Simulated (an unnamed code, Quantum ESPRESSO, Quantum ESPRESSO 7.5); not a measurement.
**Charging In2STe, 1 layer**

Wanted: the capacitance of In2STe, 1 layer by the effective screening medium.

Method: plane-wave DFT, PBEsol, GBRV ultrasoft pseudopotentials (geometry by the unnamed code with PAW datasets; geometry under PBE), in Quantum ESPRESSO 7.5.

**1. The structure**

The cell holds 4 atoms: 1 Te, 2 In and 1 S. Its edges and angles: a = 4.157 Å, b = 4.157 Å, c = 21.038 Å, α = 90.0°, β = 90.0°, γ = 120.0°. It derives from In2STe. Vacuum lies along c.

Structure file:

```cif
data_structure
_symmetry_space_group_name_H-M 'P 1'
_symmetry_Int_Tables_number 1
_cell_length_a 4.1574
_cell_length_b 4.1574
_cell_length_c 21.0382
_cell_angle_alpha 90.000
_cell_angle_beta 90.000
_cell_angle_gamma 120.000
_cell_volume 314.91
loop_
_atom_site_label
_atom_site_type_symbol
_atom_site_fract_x
_atom_site_fract_y
_atom_site_fract_z
_atom_site_occupancy
Te1 Te 0.33333 0.66667 0.38026 1
In2 In 0.00000 0.00000 0.45152 1
In3 In 0.00000 0.00000 0.58651 1
S4 S 0.33333 0.66667 0.61974 1
```

**2. Geometry from the unnamed code**

The geometry comes first, from a plane-wave PAW code, so that the later runs on this slab share one structure.

File input.yaml:

```yaml
crystal:
  lattice:
    - [4.1574, 0.0, 0.0]
    - [-2.0787, 3.6004140137, 0.0]
    - [0.0, 0.0, 21.0382444634]
  atoms:
    - { symbol: Te, position: [0.3333333333, 0.6666666667, 0.380259865] }
    - { symbol: In, position: [0.0, 0.0, 0.4515201585] }
    - { symbol: In, position: [0.0, 0.0, 0.5865124106] }
    - { symbol: S, position: [0.3333333333, 0.6666666667, 0.619740135] }
kpoints:
  mp_grid: { grid: [6, 6, 1] }
hamiltonian:
  xc: pbe
scf:
  occupations: { method: fermi_dirac, width: 0.05 }
  convergence: { dr2_threshold: 1.0e-08 }
efield:
  axis: 3
  dipole_correction: true
  ramp_position: 0.97
  ramp_width: 0.04
relax:
  f_tol: 0.01
  cell: { fix: [c, alpha, beta] }
output:
  write_potential: true
  write_density: true
  volumetric_format: npy
```

Started as:

```
dft run input.yaml --threads 4 --pin off --max-ram 8192MiB --backend cpu --events-out ev --progress --plain --runs-dir out
```

Numbers of over 12 decimals in the logs are rounded to 6 here.

Output:

```text
Warning: relax.cell: scf.convergence.dr2_threshold = 1e-8 eV is looser than the 4e-10 eV advised for a relaxation that steers and ends on the stress (1e-10 eV for each atom of the cell: 4). What an SCF threshold leaves in a stress goes as its square root, and in the free energy as the threshold itself, and one threshold admits the most on a small cell: [figures from the program's tests cut] Set scf.convergence.dr2_threshold to 4e-10 eV or tighter. The threshold is an SCF's pass mark: one that does not reach it within its budget of iterations ends unconverged, or closes short of it on a stop that the run arms, and scf.convergence.dr2_threshold's page says what that costs each kind of run
Engine: dft, x86_64-unknown-linux-gnu
Pseudopotentials: kind: paw
Pseudopotential: Te, paw, valence charge 16, recommended cutoff 420 eV (normal), Te.paw
Pseudopotential: In, paw, valence charge 13, recommended cutoff 420 eV (normal), In.paw
Pseudopotential: S, paw, valence charge 6, recommended cutoff 420 eV (normal), S.paw
Functional definition: PBE
  parameter kappa = 0.804
  parameter beta = 0.066725
  exchange = pbe_x(kappa = kappa, mu = beta*pi^2/3)
  correlation = pbe_c(beta = beta)
Crystal: 4 atoms, lattice volume = 314.908 Å³
Basis set: ecut = 420 eV, 6077 PW (Γ), exchange–correlation on 60×60×288 points (8 copies of the dense FFT grid, shifted against one another)
Bands: 29, of which v1, the nominal top of the filled ones, is band 24 counted from 1 (23 counted from 0)
Symmetry: 6 space group operations
Space group: P3m1 (ITA 156), of the structure as read, at distance tolerance 6.8e-5 Å
k-points: 7 of 36 (time reversal used)
Non-local potential: Te, projectors of the file, l = 0: 2, l = 1: 2, l = 2: 2, l = 3: 2
Non-local potential: In, projectors of the file, l = 0: 2, l = 1: 2, l = 2: 2, l = 3: 2
Non-local potential: S, projectors of the file, l = 0: 2, l = 1: 2, l = 2: 2
PAW form: soft (Blöchl's): semilocal exchange-correlation on the pseudo side does not see the compensation charge
PAW one-centre angular grid: Te, 590 points (default); XC on 64 Gauss nodes
PAW one-centre angular grid: In, 590 points (default); XC on 64 Gauss nodes
PAW one-centre angular grid: S, 110 points (default); XC on 64 Gauss nodes
Initial density: superposition of atomic densities (neutral atoms: chi_scale 0, normalization atom), corrected by the library's trained network
Initial wavefunctions: pseudopotential atomic-orbital guess
Functional: x = pbe(κ = 0.804, μ = 0.219515), c = pbe(β = 0.066725)
SCF iter   1: F=—  HF=-19079.042233 eV  |F-HF|=—  |Δ(HF+E_count)|=         —  Δρ=1.01e-3  dr2=6.70e-3  ethr=1.77e-3  p=0.026 e·Å  D=1.50e-2 V/Å  ΔV_dip=-0.31 eV  dr2_dipole=6.11e-4  V_vac-E_F(+/−)=4.50/4.81 eV  ⟨swp⟩=7.6  Hψ=1053  notcnv=0
efield: sawtooth ramp at fractional position 0.9700 (set: `efield.ramp_position`, or a place that a band, a saddle search or an elastic batch's reference lends), width 0.0400; the density the first Hamiltonian is built on has a dipole p = 0.026 e·Å; the dipole correction subtracts the counter field D = 1.50e-2 V/Å, which shifts the + side's vacuum level by -0.31 eV against the − side's; the planar-averaged density in the ramp window peaks in size at 1.2e-5 e/Å³
preconditioner: auto → Resta (q_TF=auto, 1.994 Å⁻¹)  ε∞=1.9  [insulator: Δε(μ)=0.615 eV  Ē_g=13.274 eV  σ=0.050 eV  W_gap=1.00  n_scr=54 (ndim 8)  ℏωp=12.9 eV  f_vac=0.592  D(μ)=0.01/eV (n_scr^D=0)  ε∞_Penn≈1.9  vacuum switching on, ρ_ref=1.3e-2 e/Å³]
SCF iter   2: F=—  HF=-19079.044455 eV  |F-HF|=—  |Δ(HF+E_count)|=   2.22e-3  Δρ=7.03e-4  dr2=8.45e-3  ethr=1.40e-5  p=0.037 e·Å  D=2.15e-2 V/Å  ΔV_dip=-0.45 eV  dr2_dipole=3.40e-3  V_vac-E_F(+/−)=4.45/4.91 eV  ⟨swp⟩=3.3  Hψ=531  notcnv=0  defer=3
SCF iter   3: F=—  HF=-19079.044652 eV  |F-HF|=—  |Δ(HF+E_count)|=   1.98e-4  Δρ=4.38e-4  dr2=6.06e-3  ethr=1.40e-5  p=0.019 e·Å  D=1.07e-2 V/Å  ΔV_dip=-0.22 eV  dr2_dipole=2.10e-3  V_vac-E_F(+/−)=4.61/4.83 eV  ⟨swp⟩=2.4  Hψ=260  notcnv=0  defer=3
SCF iter   4: F=—  HF=-19079.044751 eV  |F-HF|=—  |Δ(HF+E_count)|=   9.89e-5  Δρ=1.79e-4  dr2=5.42e-4  ethr=1.26e-5  p=0.023 e·Å  D=1.32e-2 V/Å  ΔV_dip=-0.28 eV  dr2_dipole=1.27e-4  V_vac-E_F(+/−)=4.59/4.87 eV  ⟨swp⟩=1.6  Hψ=220  notcnv=0  defer=3
SCF iter   5: F=—  HF=-19079.044891 eV  |F-HF|=—  |Δ(HF+E_count)|=   1.40e-4  Δρ=6.16e-5  dr2=2.94e-5  ethr=1.13e-6  p=0.023 e·Å  D=1.34e-2 V/Å  ΔV_dip=-0.28 eV  dr2_dipole=4.19e-6  V_vac-E_F(+/−)=4.60/4.88 eV  ⟨swp⟩=2.1  Hψ=232  notcnv=0  defer=3
SCF iter   6: F=—  HF=-19079.044875 eV  |F-HF|=—  |Δ(HF+E_count)|=   1.65e-5  Δρ=2.32e-5  dr2=1.72e-6  ethr=6.12e-8  p=0.023 e·Å  D=1.34e-2 V/Å  ΔV_dip=-0.28 eV  dr2_dipole=5.96e-8  V_vac-E_F(+/−)=4.60/4.88 eV  ⟨swp⟩=3.0  Hψ=369  notcnv=0  defer=3
SCF iter   7: F=—  HF=-19079.044799 eV  |F-HF|=—  |Δ(HF+E_count)|=   7.58e-5  Δρ=8.35e-6  dr2=1.85e-7  ethr=3.58e-9  p=0.023 e·Å  D=1.33e-2 V/Å  ΔV_dip=-0.28 eV  dr2_dipole=6.31e-13  V_vac-E_F(+/−)=4.60/4.88 eV  ⟨swp⟩=2.4  Hψ=306  notcnv=0  defer=3
SCF iter   8: F=—  HF=-19079.044799 eV  |F-HF|=—  |Δ(HF+E_count)|=   3.70e-7  Δρ=2.24e-6  dr2=1.85e-8  ethr=3.85e-10  p=0.023 e·Å  D=1.33e-2 V/Å  ΔV_dip=-0.28 eV  dr2_dipole=2.91e-10  V_vac-E_F(+/−)=4.60/4.88 eV  ⟨swp⟩=2.6  Hψ=371  notcnv=0  defer=3
SCF iter   9: F=-19079.044799 eV  HF=-19079.044799 eV  |F-HF|=1.83e-9  |Δ(HF+E_count)|=   2.48e-8  Δρ=4.71e-7  dr2=6.17e-10  ethr=2.08e-11  p=0.023 e·Å  D=1.33e-2 V/Å  ΔV_dip=-0.28 eV  dr2_dipole=1.44e-12  V_vac-E_F(+/−)=4.60/4.88 eV  ⟨swp⟩=8.9  Hψ=1324  notcnv=0
SCF 1 converged in 9 iterations: F = -19079.044799 eV  dr2 = 6.17e-10
  greatest PAW one-centre occupation: 0.998 electrons in one spin orbital (limit 2), on the Te atom at site 0 (counted from 0), in its partial waves of l = 2
relax step   1: F+E_penalty+E_count = -19079.04479938 eV  Δ(F+E_penalty+E_count) = +0.000e0 eV  max|allowed force component| = 1.235e0 eV/Å  Δτ_max = 0.0000 Å  P = +1.086 GPa  Ω = 314.908 Å³  fix = [c, alpha, beta]  reactions: c +0.460 GPa  (9 SCF iters, accepted)
Crystal: 4 atoms, lattice volume = 319.916 Å³
Basis set: ecut = 420 eV, 6173 PW (Γ), exchange–correlation on 60×60×288 points (8 copies of the dense FFT grid, shifted against one another)
Initial density: handed on by an earlier stage of this run
Initial wavefunctions: those handed on with the density
iter 1 solved again at ethr=4.80e-4 eV; its pass at ethr=3.10e-3 eV (dr2=2.30e-1 eV) is discarded
[...]
SCF iter   8: F=—  HF=-19079.268054 eV  |F-HF|=—  |Δ(HF+E_count)|=   4.87e-8  Δρ=1.93e-6  dr2=1.50e-8  ethr=3.48e-10  p=-0.042 e·Å  D=-2.42e-2 V/Å  ΔV_dip=0.51 eV  dr2_dipole=2.51e-12  V_vac-E_F(+/−)=5.28/4.77 eV  ⟨swp⟩=2.4  Hψ=382  notcnv=0  defer=1
SCF iter   9: F=-19079.268054 eV  HF=-19079.268054 eV  |F-HF|=9.79e-10  |Δ(HF+E_count)|=   1.19e-8  Δρ=4.52e-7  dr2=1.71e-9  ethr=2.08e-11  p=-0.042 e·Å  D=-2.42e-2 V/Å  ΔV_dip=0.51 eV  dr2_dipole=1.12e-11  V_vac-E_F(+/−)=5.28/4.77 eV  ⟨swp⟩=8.9  Hψ=1330  notcnv=0
SCF 3 converged in 9 iterations: F = -19079.268054 eV  dr2 = 1.71e-9
relax step   3: F+E_penalty+E_count = -19079.26805367 eV  Δ(F+E_penalty+E_count) = -2.362e-3 eV  max|allowed force component| = 1.674e-1 eV/Å  Δτ_max = 0.0890 Å  P = -0.237 GPa  Ω = 316.397 Å³  energy of the carried Pulay correction = -1.147e-4 eV  fix = [c, alpha, beta]  reactions: c -0.376 GPa  (9 SCF iters, accepted)
[...]
relax step   4: F+E_penalty+E_count = -19079.27312252 eV  Δ(F+E_penalty+E_count) = -5.069e-3 eV  max|allowed force component| = 1.101e-2 eV/Å  Δτ_max = 0.0384 Å  P = -0.044 GPa  Ω = 316.736 Å³  energy of the carried Pulay correction = -1.407e-4 eV  fix = [c, alpha, beta]  reactions: c -0.029 GPa  (8 SCF iters, accepted)
[...]
relax step   5: F+E_penalty+E_count = -19079.27332453 eV  Δ(F+E_penalty+E_count) = -2.020e-4 eV  max|allowed force component| = 6.729e-3 eV/Å  Δτ_max = 0.0026 Å  P = -0.013 GPa  Ω = 316.094 Å³  energy of the carried Pulay correction = -9.145e-5 eV  fix = [c, alpha, beta]  reactions: c +0.002 GPa  (6 SCF iters, accepted)
Initial wavefunctions: pseudopotential atomic-orbital guess (no wavefunctions were taken with the density)
iter 1 solved again at ethr=4.79e-7 eV; its pass at ethr=3.10e-3 eV (dr2=2.30e-4 eV) is discarded
SCF iter   1: F=—  HF=-19079.273200 eV  |F-HF|=—  |Δ(HF+E_count)|=         —  Δρ=2.02e-5  dr2=3.72e-8  ethr=4.79e-7  p=-0.043 e·Å  D=-2.47e-2 V/Å  ΔV_dip=0.52 eV  dr2_dipole=1.42e-10  V_vac-E_F(+/−)=5.29/4.77 eV  ⟨swp⟩=3.1  Hψ=1600  notcnv=0
efield: sawtooth ramp at fractional position 0.9700 (set: `efield.ramp_position`, or a place that a band, a saddle search or an elastic batch's reference lends), width 0.0400; the density the first Hamiltonian is built on has a dipole p = -0.043 e·Å; the dipole correction subtracts the counter field D = -2.47e-2 V/Å, which shifts the + side's vacuum level by +0.52 eV against the − side's; the planar-averaged density in the ramp window peaks in size at 2.0e-6 e/Å³
eigensolver tolerance schedule: the retry pair's looser diagonalisation over-reported the residual by 6186.54 of it (diagonalisation noise at 22.08 of the residual, at the tolerance the schedule requests for it); recorded, not acted on — ethr = c·dr2/N_el stays at c = 1.0e-1
SCF iter   2: F=—  HF=-19079.273307 eV  |F-HF|=—  |Δ(HF+E_count)|=   1.08e-4  Δρ=1.01e-5  dr2=1.14e-8  ethr=7.75e-11  p=-0.043 e·Å  D=-2.47e-2 V/Å  ΔV_dip=0.52 eV  dr2_dipole=6.15e-10  V_vac-E_F(+/−)=5.29/4.77 eV  ⟨swp⟩=3.4  Hψ=558  notcnv=0
SCF iter   3: F=—  HF=-19079.273383 eV  |F-HF|=—  |Δ(HF+E_count)|=   7.53e-5  Δρ=3.65e-6  dr2=1.60e-8  ethr=2.08e-11  p=-0.043 e·Å  D=-2.47e-2 V/Å  ΔV_dip=0.52 eV  dr2_dipole=5.78e-9  V_vac-E_F(+/−)=5.29/4.77 eV  ⟨swp⟩=14.7  Hψ=1568  notcnv=0
SCF iter   4: F=-19079.273404 eV  HF=-19079.273399 eV  |F-HF|=4.62e-6  |Δ(HF+E_count)|=   1.62e-5  Δρ=1.33e-6  dr2=6.32e-9  ethr=2.08e-11  p=-0.043 e·Å  D=-2.47e-2 V/Å  ΔV_dip=0.52 eV  dr2_dipole=2.80e-9  V_vac-E_F(+/−)=5.29/4.77 eV  ⟨swp⟩=7.3  Hψ=1291  notcnv=0
SCF 6 converged in 4 iterations: F = -19079.273404 eV  dr2 = 6.32e-9
relax step   6: F+E_penalty+E_count = -19079.27340359 eV  Δ(F+E_penalty+E_count) = -7.906e-5 eV  max|allowed force component| = 6.757e-3 eV/Å  Δτ_max = 0.0000 Å  P = -0.013 GPa  Ω = 316.094 Å³  fix = [c, alpha, beta]  reactions: c +0.001 GPa  stress off target by 2.08e-2 GPa on what of the cell is left free  SCF on the basis re-selected at this cell (its energy is not comparable with the rows above)  (4 SCF iters)
basis re-selected at this cell: Δ(F+E_penalty+E_count) = -7.906e-5 eV, ΔP = -0.001 GPa vs the last step (what re-selecting the basis moved, of the pressure what is left beyond the Pulay correction that the steps carried, after the strain that the cell walked since its last selection, with what the two solves' SCF thresholds leave and, on support functions, any second-order correction that the steps lacked; it is no m [...]
WARN: The output density's exchange-correlation potential varies sharply where the density is thin. Do not read a vacuum level from v_tot or v_xc, or from such a field of the output density. On a cell that repeats whose density bears no net charge and no dipole along the vacuum's axis use v_es (v_loc + v_h of the components); under efield.dipole_correction with no amplitude use v_es + v_field, which holds any externa [...]
SCF converged after 4 iterations
Free energy (F): -19079.273404 eV
Harris-Foulkes:  -19079.273399 eV  (|F-HF|=4.62e-6)
Internal energy: -19079.273394 eV  (E = F + TS)
E sigma→0 (E₀):  -19079.273399 eV
Entropy (-TS):   -0.000010 eV (-0.003 meV/atom)
Fermi energy:    -0.332817 eV
Dipole field:    D = -0.024669 V/Å  (p = -0.043093 e·Å, saw-weighted, corrected)
Work function:   Φ+ = 5.2940 eV   Φ− = 4.7750 eV
Levels:          The Fermi level and band energies are counted from a zero that moves with the ramp; work functions are not
--- Per-component energies (eV) ---
  E_band       = -762.956496
  E_kinetic    = 770.105507
  E_local      = -25029.290813  (includes V_loc(G=0)·N_el)
  E_nonlocal   = 452.800317
  E_hartree    = 12211.737638
  E_xc         = -650.231938
  E_vxc        = -387.670435  (∫ρ·V_xc dr)
  E_paw        = -13572.811357  (= ΣΔE_a)
  E_vpaw       = -992.212813  (= ΣTr[D̂ρ^β])
  E_aug_tail   = -0.000140  (compensation charges beyond the density's cutoff)
  E_efield     = 0.000532  (sawtooth field / dipole correction)
  E_vefield    = -0.161628  (∫n·V_field dr)
  E_ewald      = 6738.416861
  E_smearing   = -0.000010  (= −TS)
  E_closure    = -0.000000  (closes the sum)
  Σ components = -19079.273404   (vs F -19079.273404, Δ=0.00e0)
--- Forces (eV/Å), atoms counted from 1 ---
  atom   1  Te     0.00000000     0.00000000    -0.00055209
  atom   2  In    -0.00000000    -0.00000000    -0.00180658
  atom   3  In     0.00000000    -0.00000000     0.00675535
  atom   4  S      0.00000000     0.00000000    -0.00440196
  max |Σ_I F_I| component: 5.28e-6 eV/Å
--- Stress (GPa, compression-positive) ---
       -0.020804       0.000000       0.000000
        0.000000      -0.020804      -0.000000
       -0.000000      -0.000000       0.001361
  P = ⅓ Tr σ = -0.0134 GPa (-0.134 kbar)
--- Band table (eV; the first three rows and the last of 7) ---
  k-point 0: bands = [... 20 lower, -2.4347, -1.2551, -0.7986, -0.7986, 0.0980, 1.9134, 3.4056, 3.4056, ... 1 higher]
  k-point 1: bands = [... 20 lower, -2.6597, -2.1686, -1.1625, -1.1287, 0.8848, 2.1940, 3.1236, 3.6826, ... 1 higher]
  k-point 2: bands = [... 20 lower, -3.0532, -2.7146, -1.7319, -1.4644, 0.9664, 1.4643, 3.0901, 3.4805, ... 1 higher]
  k-point 6: bands = [... 20 lower, -3.6611, -2.7910, -2.2456, -2.1997, 1.4061, 1.6228, 2.9785, 3.8732, ... 1 higher]
--- Relaxed structure (5 steps of the walk, 5 accepted, 1 SCFs on fresh bases) ---
  F+E_penalty+E_count = -19079.27340359 eV   max|allowed force component| = 6.757e-3 eV/Å   (the final SCF, on the basis selected at the relaxed cell)
  cell:  # Å, volume = 316.0940 Å³
    - [4.165221, 0, 0]
    - [-2.082611, 3.607187, 0]
    - [0, 0, 21.0382444634]
  atoms:
    - { symbol: Te, position: [0.333333, 0.666667, 0.376800] }
    - { symbol: In, position: [-2.7529407158693428e-18, -3.7793988645497325e-17, 0.447883] }
    - { symbol: In, position: [-3.2910648858374514e-18, -3.794773840834535e-17, 0.582164] }
    - { symbol: S, position: [0.333333, 0.666667, 0.631185] }
```

It took 14 s on 4 threads of Intel Xeon Platinum 8488C (Sapphire Rapids), shared host; peak memory 0.69 GiB; 46 s of CPU time.

The steps of the relaxation:

```
step  energy less that of the first step (eV)  largest force component (eV/Å)  pressure (GPa)  volume (Å³)
   1                                   0.0000                          1.2355            1.09       314.91
   2                                  -0.2209                          0.1435            0.07       319.92
   3                                  -0.2233                          0.1674           -0.24       316.40
   4                                  -0.2283                          0.0110           -0.04       316.74
   5                                  -0.2285                          0.0067           -0.01       316.09
  6*                                  -0.2286                          0.0068           -0.01       316.09
```

Relaxation steps marked * repeat the geometry before them on a plane-wave basis chosen anew for their cell, so energy and pressure can jump there.

Forces are held to the 6 operations that the run works with; a distortion that breaks them can't arise in this run.

```
cell as run  before  after  change
      a (Å)   4.157  4.165  +0.2 %
      b (Å)   4.157  4.165  +0.2 %
```

The atoms that moved most (Å, along periodic axes as changes of fractional coordinates times the final cell, across vacuum about the mean position):

```
atom     dx     dy      dz  length
  S4  0.000  0.000   0.241   0.241
 In3  0.000  0.000  -0.091   0.091
 In2  0.000  0.000  -0.077   0.077
 Te1  0.000  0.000  -0.073   0.073
```

Final coordinates:

```xyz
4
Lattice="4.1652 0.0000 0.0000 -2.0826 3.6072 0.0000 0.0000 0.0000 21.0382" Properties=species:S:1:pos:R:3
Te    0.0000    2.4048    7.9272
In    0.0000    0.0000    9.4227
In    0.0000    0.0000   12.2477
S     0.0000    2.4048   13.2790
```

Numbers from this step:

| Quantity | Value |
| --- | --- |
| free energy | -19079.2734 eV |
| Fermi energy | -0.3328 eV |
| gap by band count | 0.8966 eV |
| symmetry operations | 6 |
| dipole along the normal | -0.04309 e·Å |
| vacuum level at the upper face over a Fermi level inside the gap | 5.294 eV |
| vacuum level at the lower face over a Fermi level inside the gap | 4.775 eV |

(Continued in part 2 of 6.)

[Logs are printed without paths, hosts, clocks, repeated set-up lines and the standing remarks that a program may print on its own settings, such as how far it seeks lower states.]

[Hosts, paths, dates, database ids (printed as entryN), source tags and the programs' standing remarks are cut or masked in the printed files.]

[Maps of the electrostatic potential energy from the unnamed code leave out the sawtooth potential of an applied field or a dipole correction, so their vacuum need not be flat; planar profiles and work functions include it.]
